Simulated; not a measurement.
# Simulated STM of Mo(110)-(rectangular two-atom cell)-Li, hollow site

Wanted: filled- and empty-state images of Mo(110)-(rectangular two-atom cell)-Li, hollow site.

Method: plane-wave DFT, PBE, built-in PAW, in the first sound run; inputs show where later runs differ.

Report form: the programs' logs are mostly left out.

## Step 1: Starting point

The cell holds 9 atoms: 8 Mo and 1 Li. Cell: a = 4.455 Å, b = 3.150 Å, c = 26.127 Å, α = 90.0°, β = 90.0°, γ = 90.0°. Vacuum lies along c.

## Step 2: Relaxation

The structure is relaxed first, because levels and dipoles at a surface follow the positions of the outer atoms.

The input, input.yaml:

```yaml
crystal:
  lattice:
    - [4.4547727215, 0.0, 0.0]
    - [0.0, 3.15, 0.0]
    - [0.0, 0.0, 26.1268296122]
  atoms:
    - { symbol: Mo, position: [0.0, 0.0, 0.3253360674] }
    - { symbol: Mo, position: [0.5, 0.5, 0.3253360674] }
    - { symbol: Mo, position: [0.0, 0.5, 0.410588905] }
    - { symbol: Mo, position: [0.5, 0.0, 0.410588905] }
    - { symbol: Mo, position: [0.0, 0.0, 0.4958417425] }
    - { symbol: Mo, position: [0.5, 0.5, 0.4958417425] }
    - { symbol: Mo, position: [0.0, 0.5, 0.5810945801] }
    - { symbol: Mo, position: [0.5, 0.0, 0.5810945801] }
    - { symbol: Li, position: [0.84, 0.0, 0.6746639326] }
kpoints:
  mp_grid: { grid: [6, 9, 1] }
hamiltonian:
  xc: pbe
scf:
  occupations: { method: fermi_dirac, width: 0.1 }
  convergence: { dr2_threshold: 1.0e-08 }
efield:
  axis: 3
  dipole_correction: true
  ramp_position: 0.97
  ramp_width: 0.06
relax:
  f_tol: 0.015
  max_steps: 90
  constraints: [{ sites: [0, 1, 2, 3] }]
output:
  write_potential: true
  write_density: true
  volumetric_format: npy
```

The run is started by

```console
> dft run input.yaml --threads 4 --pin off --max-ram 6144MiB --backend cpu --events-out ev --progress --plain --runs-dir out
```

Run time: 1.8 min. Hardware: 4 threads of Arm Neoverse V1, shared host; peak memory 1.1 GiB; 7.1 min of CPU time.

The steps of the relaxation:

| step | energy less that of the first step (eV) | largest force component (eV/Å) |
| --- | --- | --- |
| 1 | 0.0000 | 0.3506 |
| 2 | -0.0478 | 0.4080 |
| 3 | -0.0854 | 0.1909 |
| 4 | -0.1082 | 0.0781 |
| 5 | -0.1173 | 0.0142 |
| 6 | -0.1176 | 0.0136 |

Forces are held to the 2 operations that the run works with; a distortion that breaks them can't arise in this run.

The atoms that moved most (Å):

| atom | dx | dy | dz | length |
| --- | --- | --- | --- | --- |
| Li9 | 0.713 | 0.000 | -0.228 | 0.748 |
| Mo7 | 0.000 | 0.000 | -0.078 | 0.078 |
| Mo8 | 0.000 | 0.000 | 0.032 | 0.032 |
| Mo6 | 0.000 | 0.000 | 0.016 | 0.016 |
| Mo5 | 0.000 | 0.000 | 0.009 | 0.009 |

This step gave:

- energy at zero smearing: -39848.4435 eV
- work function, upper face: 2.347 eV
- work function, lower face: 4.692 eV
- dipole along the normal: 0.1819 e·Å
- step between the vacuum levels: -2.346 eV

The relaxation took 6 steps and lowered the energy by 0.12 eV; the largest force on the free atoms ends at 0.014 eV/Å.

The work function of the upper face is 2.35 eV.

## Step 3: Images and spectra

This step: plane-wave DFT, PBE, built-in PAW; Tersoff-Hamann images.

In the Tersoff-Hamann model the current follows the density of the states between the Fermi level and the bias, at the tip's place. That density is a faint tail, so the mesh is dense, empty bands are added and converged tightly, and narrow windows give the spectrum.

The input, input.yaml:

```yaml
crystal:
  lattice:
    - [4.4547727215, 0.0, 0.0]
    - [0.0, 3.15, 0.0]
    - [0.0, 0.0, 26.1268296122]
  atoms:
    - { symbol: Mo, position: [0.0, 0.0, 0.3253360674] }
    - { symbol: Mo, position: [0.5, 0.5, 0.3253360674] }
    - { symbol: Mo, position: [0.0, 0.5, 0.410588905] }
    - { symbol: Mo, position: [0.5, 0.0, 0.410588905] }
    - { symbol: Mo, position: [2.8681e-05, 0.0, 0.4961784732] }
    - { symbol: Mo, position: [0.5000296996, 0.5, 0.4964622075] }
    - { symbol: Mo, position: [-4.12077e-05, 0.5, 0.5781213379] }
    - { symbol: Mo, position: [0.4999308139, 0.0, 0.5823167991] }
    - { symbol: Li, position: [1.0000021079, 0.0, 0.6659454778] }
kpoints:
  mp_grid: { grid: [14, 20, 1] }
hamiltonian:
  xc: pbe
scf:
  occupations: { method: fermi_dirac, width: 0.05 }
  convergence: { dr2_threshold: 1.0e-09 }
  n_extra_bands: 20
efield:
  axis: 3
  dipole_correction: true
  ramp_position: 0.97
  ramp_width: 0.06
output:
  band_densities:
    - { e_range: [-0.1, 0] }
    - { e_range: [-0.5, 0] }
    - { e_range: [-1.0, 0] }
    - { e_range: [0, 0.1] }
    - { e_range: [0, 0.5] }
    - { e_range: [0, 1.0] }
    - { e_range: [-2.0, -1.8] }
    - { e_range: [-1.8, -1.6] }
    - { e_range: [-1.6, -1.4] }
    - { e_range: [-1.4, -1.2] }
    - { e_range: [-1.2, -1.0] }
    - { e_range: [-1.0, -0.8] }
    - { e_range: [-0.8, -0.6] }
    - { e_range: [-0.6, -0.4] }
    - { e_range: [-0.4, -0.2] }
    - { e_range: [-0.2, 0.0] }
    - { e_range: [0.0, 0.2] }
    - { e_range: [0.2, 0.4] }
    - { e_range: [0.4, 0.6] }
    - { e_range: [0.6, 0.8] }
    - { e_range: [0.8, 1.0] }
    - { e_range: [1.0, 1.2] }
    - { e_range: [1.2, 1.4] }
    - { e_range: [1.4, 1.6] }
    - { e_range: [1.6, 1.8] }
    - { e_range: [1.8, 2.0] }
  band_residual_tolerance: 0.0001
  dos: { projected: true, e_range: [-5, 4] }
  write_potential: true
  write_density: true
  volumetric_format: npy
```

The job ended after 2.6 min (4 threads; peak memory 2.7 GiB; 10 min of CPU time).

This step gave:

```
energy at zero smearing        : -39848.4587 eV
work function, upper face      : 2.318 eV
work function, lower face      : 4.637 eV
dipole along the normal        : 0.1798 e·Å
decay constant at -0.1 V       : 0.7682 Å⁻¹
decay constant at -0.5 V       : 0.8411 Å⁻¹
decay constant at -1 V         : 0.8422 Å⁻¹
decay constant at +0.1 V       : 0.8137 Å⁻¹
decay constant at +0.5 V       : 0.6608 Å⁻¹
decay constant at +1 V         : 0.6067 Å⁻¹
step between the vacuum levels : -2.319 eV
```

Tip height over the top atom over a1 and a2. Constant current at the density 4.628e-05 e/Å^3, sample bias +0.1 V.

Ten even steps from '_' (2.88 Å) to '@' (3.11 Å):
```
%%######****++====--::....__________....::--====++****######
%%%%######**++++==--::....__________....::--==++++**######%%
%%%%%%####**++++==--::....__________....::--==++++**####%%%%
%%%%%%####****++==--::....__________....::--==++****####%%%%
%%%%%%%%##****++==--::....__________....::--==++****##%%%%%%
@@%%%%%%####**++==--::....__________....::--==++**####%%%%%%
@@@@@@%%%%##**++==--::::..__________..::::--==++**##%%%%@@@@
@@@@@@%%%%##**++==--::::..__________..::::--==++**##%%%%@@@@
@@@@@@@@%%##****++----::..__________..::--==++****##%%@@@@@@
@@@@@@@@%%####**++==--::..__________..::--==++**####%%@@@@@@
@@@@@@@@%%####**++==--::..__________..::--==++**####%%@@@@@@
@@@@@@@@%%####**++==--::..__________..::--==++**####%%@@@@@@
@@@@@@@@%%####**++==--::..__________..::--==++**####%%@@@@@@
@@@@@@@@%%####**++==--::..__________..::--==++**####%%@@@@@@
@@@@@@@@%%##****++----::..__________..::--==++****##%%@@@@@@
@@@@@@%%%%##**++==--::::..__________..::::--==++**##%%%%@@@@
@@@@@@%%%%##**++==--::::..__________..::::--==++**##%%%%@@@@
@@%%%%%%####**++==--::....__________....::--==++**####%%%%%%
%%%%%%%%##****++==--::....__________....::--==++****##%%%%%%
%%%%%%####****++==--::....__________....::--==++****####%%%%
%%%%%%####**++++==--::....__________....::--==++++**####%%%%
%%%%######**++++==--::....__________....::--==++++**######%%
%%######****++====--::....__________....::--====++****######
%%######****++====--::....__________....::--====++****######
```
Columns: a1 from 0 to 0.967; rows upwards: a2 from 0 to 0.958.

Tip height over the top atom over a1 and a2. Constant current at the density 1.785e-06 e/Å^3, sample bias +0.1 V.

Ten even steps from '0' (4.970 Å) to '9' (5.032 Å):
```
888776543221000000012234567788
888776543221000000012234567788
888876543321000000012344567888
988876554321000000012345567888
998876554321000000012345667889
998877654321000000012345677889
999877654321100000112345677899
999887654321100000112345678899
999887654321100000112345678899
999987654321100000112345678999
999987654321100000112345678999
999987654321100000112345678999
999987654321100000112345678999
999987654321100000112345678999
999887654321100000112345678899
999887654321100000112345678899
999877654321100000112345677899
998877654321000000012345677889
998876554321000000012345667889
988876554321000000012345567888
888876543321000000012344567888
888776543221000000012234567788
888776543221000000012234567788
888776543221000000012234567788
```
Columns: a1 from 0 to 0.967; rows upwards: a2 from 0 to 0.958.

Tip height over the top atom over a1 and a2. Constant current at the density 2.268e-03 e/Å^3, sample bias +1 V.

Values in Å, 12 rows by 16 columns, each cell a mean:
```
3.12 3.11 3.08 3.04 2.98 2.93 2.87 2.84 2.83 2.85 2.90 2.95 3.01 3.06 3.10 3.12
3.12 3.11 3.08 3.04 2.98 2.93 2.87 2.84 2.83 2.85 2.90 2.95 3.01 3.06 3.10 3.12
3.13 3.11 3.08 3.04 2.98 2.92 2.87 2.83 2.82 2.85 2.89 2.95 3.01 3.06 3.10 3.12
3.13 3.11 3.08 3.04 2.98 2.92 2.87 2.83 2.82 2.84 2.89 2.95 3.01 3.06 3.10 3.12
3.13 3.12 3.08 3.04 2.98 2.92 2.86 2.83 2.82 2.84 2.89 2.95 3.01 3.06 3.10 3.12
3.13 3.12 3.09 3.04 2.98 2.92 2.86 2.82 2.82 2.84 2.89 2.95 3.01 3.06 3.10 3.12
3.13 3.12 3.09 3.04 2.98 2.92 2.86 2.83 2.82 2.84 2.89 2.95 3.01 3.06 3.10 3.12
3.13 3.12 3.08 3.04 2.98 2.92 2.87 2.83 2.82 2.84 2.89 2.95 3.01 3.06 3.10 3.12
3.13 3.11 3.08 3.04 2.98 2.92 2.87 2.83 2.82 2.85 2.89 2.95 3.01 3.06 3.10 3.12
3.13 3.11 3.08 3.04 2.98 2.92 2.87 2.83 2.83 2.85 2.89 2.95 3.01 3.06 3.10 3.12
3.12 3.11 3.08 3.04 2.98 2.93 2.87 2.84 2.83 2.85 2.90 2.95 3.01 3.06 3.10 3.12
3.12 3.11 3.08 3.04 2.98 2.93 2.87 2.84 2.83 2.85 2.90 2.95 3.01 3.06 3.10 3.12
```
Columns: a1 from 0 to 0.967; rows upwards: a2 from 0 to 0.958.

Tip height over the top atom over a1 and a2. Constant current at the density 5.458e-05 e/Å^3, sample bias -0.1 V.

Ten even steps from '0' (2.93 Å) to '9' (3.07 Å):
```
777766544321100000112344566777
877766544321100000112344566777
887776554321100000112345567778
888776554321100000112345567788
888876654321100000112345667888
888877654321100000112345677888
998877654321100000112345677889
999887654321100000112345678899
999887654321100000112345678899
999987654321100000112345678999
999987654321100000112345678999
999987654321100000112345678999
999987654321100000112345678999
999987654321100000112345678999
999887654321100000112345678899
999887654321100000112345678899
998877654321100000112345677889
888877654321100000112345677888
888876654321100000112345667888
888776554321100000112345567788
887776554321100000112345567778
877766544321100000112344566777
777766544321100000112344566777
777766544321100000112344566777
```
Columns: a1 from 0 to 0.967; rows upwards: a2 from 0 to 0.958.

Density over a1 and a2. Constant height 5 Å over the top atom, sample bias -0.1 V.

Ten even steps from '0' (2.46 × 1e-6 e/Å³) to '9' (2.59 × 1e-6 e/Å³):
```
888766543211000000011234566788
888776543211000000011234567788
888776543211000000011234567788
888776543211000000011234567788
888776543221000000012234567788
998876543221000000012234567889
998876544321000000012344567889
999876654321100000112345667899
999877654321100000112345677899
999887654321100000112345678899
999887654321100000112345678899
999887654321100000112345678899
999887654321100000112345678899
999887654321100000112345678899
999877654321100000112345677899
999876654321100000112345667899
998876544321000000012344567889
998876543221000000012234567889
888776543221000000012234567788
888776543211000000011234567788
888776543211000000011234567788
888776543211000000011234567788
888766543211000000011234566788
888766543211000000011234566788
```
Columns: a1 from 0 to 0.967; rows upwards: a2 from 0 to 0.958.

Table of local density of states 4 A over the top atom by energy, zero at the Fermi level; values in e/(Å³ eV):

| energy (eV) | mean over the cell | over Li (atom 9) | over Mo (atom 7) |
| --- | --- | --- | --- |
| -1.90 | 1.1e-5 | 1.1e-5 | 1.2e-5 |
| -1.70 | 1.0e-5 | 1.1e-5 | 1.1e-5 |
| -1.50 | 1.4e-5 | 1.4e-5 | 1.5e-5 |
| -1.30 | 2.1e-5 | 2.2e-5 | 2.4e-5 |
| -1.10 | 1.6e-5 | 1.6e-5 | 1.7e-5 |
| -0.90 | 2.0e-5 | 2.1e-5 | 2.2e-5 |
| -0.70 | 8.0e-5 | 8.3e-5 | 8.9e-5 |
| -0.50 | 9.3e-5 | 9.5e-5 | 1.0e-4 |
| -0.30 | 4.7e-5 | 4.7e-5 | 5.0e-5 |
| -0.10 | 8.1e-5 | 8.3e-5 | 8.9e-5 |
| -0.05 | 1.2e-4 | 1.2e-4 | 1.3e-4 |
| 0.05 | 9.3e-5 | 9.6e-5 | 1.0e-4 |
| 0.10 | 1.7e-4 | 1.7e-4 | 1.8e-4 |
| 0.30 | 5.1e-4 | 5.3e-4 | 5.5e-4 |
| 0.50 | 7.2e-4 | 7.5e-4 | 7.9e-4 |
| 0.70 | 8.4e-4 | 8.8e-4 | 9.2e-4 |
| 0.90 | 0.00130 | 0.00136 | 0.00142 |
| 1.10 | 0.00307 | 0.00326 | 0.00345 |
| 1.30 | 0.00215 | 0.00234 | 0.00254 |
| 1.50 | 0.00212 | 0.00239 | 0.00265 |
| 1.70 | 0.00150 | 0.00165 | 0.00179 |
| 1.90 | 0.00167 | 0.00179 | 0.00191 |

States from 0 to 1 eV. Table of planar mean of the window's density by height over the top atom:

| height over the top atom (Å) | planar mean of the window's density (e/Å³) |
| --- | --- |
| 1.50 | 0.00955 |
| 1.75 | 0.00788 |
| 2.00 | 0.00633 |
| 2.25 | 0.00499 |
| 2.50 | 0.00387 |
| 2.75 | 0.00298 |
| 3.00 | 0.00227 |
| 3.25 | 0.00171 |
| 3.50 | 0.00129 |
| 3.75 | 9.6e-4 |
| 4.00 | 7.1e-4 |
| 4.25 | 5.2e-4 |
| 4.50 | 3.8e-4 |
| 4.75 | 2.8e-4 |
| 5.00 | 2.0e-4 |
| 5.25 | 1.4e-4 |
| 5.50 | 1.0e-4 |
| 5.75 | 7.3e-5 |
| 6.00 | 5.2e-5 |
| 6.25 | 3.7e-5 |
| 6.50 | 2.6e-5 |
| 6.75 | 1.8e-5 |
| 7.00 | 1.3e-5 |

Projected DOS per atom over height of the atomic layer and energy from the Fermi level. Layers: Mo2 Mo2 Mo2 Mo2 Li from below.

Ten even steps from '_' (0.02 states/eV) to '@' (1.83 states/eV), each cell a mean:
```
--====--__
++++****__
####%%##..
@@@@%%%%..
@@%%%%%%..
##%%%%##::
######**..
##++==**..
**==--**..
++::::**__
**::::**..
**----**__
@@++++%%..
%%++**%%..
##****@@..
%%****%%__
**@@@@##__
==####++__
%%%%####__
==####==__
::####--__
::####::__
```
Columns: height of the atomic layer (Å) from 8.5 to 17.4; rows upwards: energy from the Fermi level (eV) from -4.97 to 3.36.

Band density in the ca plane at fractional y = 0.000, with atoms of Mo and Li within 0.2 Å of it.

Ten steps, logarithmic in the rise over the least value, from '0' (0.00 × 1e-2 Å⁻³) to '9' (3.34 × 1e-2 Å⁻³), each cell a mean:
```
89974323334687765556655433322111000000000000
88864333334677665556665543322111000000000000
76554444444455554556666544332111000000000000
76555666654444344567776554322110000000000000
66656777864443335799887544322110000000000000
66655788864443335899887644322110000000000000
66656788864443335899887644322110000000000000
76655677764443334688776544322110000000000000
76555555544444444556666544332110000000000000
77754433334566655556665544332111000000000000
89974323334677765556655443322111000000000000
89985323333677755555555434322111000000000000
```
Columns run along c (16.0 Å, from fractional 0.32 to 0.93 of the cell), rows up along a (4.5 Å). Atoms in or near the plane, at fractional coordinates: Mo at (0.33, 0.00), Mo at (0.41, 0.50), Mo at (0.50, 0.00), Mo at (0.58, 0.50), Li at (0.67, 0.00).

Band density in the ca plane at fractional y = 0.000, with atoms of Mo and Li within 0.2 Å of it.

Ten steps, logarithmic in the rise over the least value, from '0' (0.00 Å⁻³) to '9' (0.12 Å⁻³), each cell a mean:
```
99985323445787765556655434322211000000000000
88864333344577655556665544332211000000000000
76544444443455544456666554332210000000000000
66555566654344434577776554332110000000000000
66555777764433335799887654322110000000000000
66556788875443336899997654322110000000000000
66555788864443335899987654322110000000000000
66555677754343334688777654332110000000000000
66544555543444444456666554332110000000000000
77754334444566654556666544332211000000000000
89974323344677765556655443322211000000000000
99985323445787765556654434322211000000000000
```
Columns run along c (16.0 Å, from fractional 0.32 to 0.93 of the cell), rows up along a (4.5 Å). Atoms in or near the plane, at fractional coordinates: Mo at (0.33, 0.00), Mo at (0.41, 0.50), Mo at (0.50, 0.00), Mo at (0.58, 0.50), Li at (0.67, 0.00).

Band density in the ca plane at fractional y = 0.000, with atoms of Mo and Li within 0.2 Å of it.

Ten steps, logarithmic in the rise over the least value, from '0' (0.00 Å⁻³) to '9' (0.23 Å⁻³), each cell a mean:
```
99975323445788776556665434322211000000000000
88864333444567655556665543322211000000000000
76544444444455544456666544332211000000000000
66544566644444444567776544332110000000000000
66555677765444345799887544322110000000000000
66556788875443346899997543322110000000000000
66556778865443346899997543322110000000000000
66555677654444345688776544322110000000000000
76544455544444444456766544332110000000000000
77654334444466655556666544332211000000000000
89975333444677765556665543322211000000000000
99985323445888876556655434422211000000000000
```
Columns run along c (16.0 Å, from fractional 0.32 to 0.93 of the cell), rows up along a (4.5 Å). Atoms in or near the plane, at fractional coordinates: Mo at (0.33, 0.00), Mo at (0.41, 0.50), Mo at (0.50, 0.00), Mo at (0.58, 0.50), Li at (0.67, 0.00).

By hand: a state at energy E under a flat barrier decays with κ = 0.512 √(barrier in eV) Å⁻¹. For the window at +0.1 V the mean barrier is 2.32 − (+0.05) = 2.27 eV, so κ = 0.77 Å⁻¹ for states at the zone centre; the fit gives 0.81 Å⁻¹. It is larger, as for states with momentum along the surface, which decay faster.

Over the biases and setpoints the corrugation runs from 0.032 to 0.32 Å.

(Continued in part 2 of 2.)

[Logs are printed without paths, hosts, clocks, repeated set-up lines and the standing remarks that a program may print on its own settings, such as how far it seeks lower states.]

[Hosts, paths, dates, database ids (printed as entryN), source tags and the programs' standing remarks are cut or masked in the printed files.]
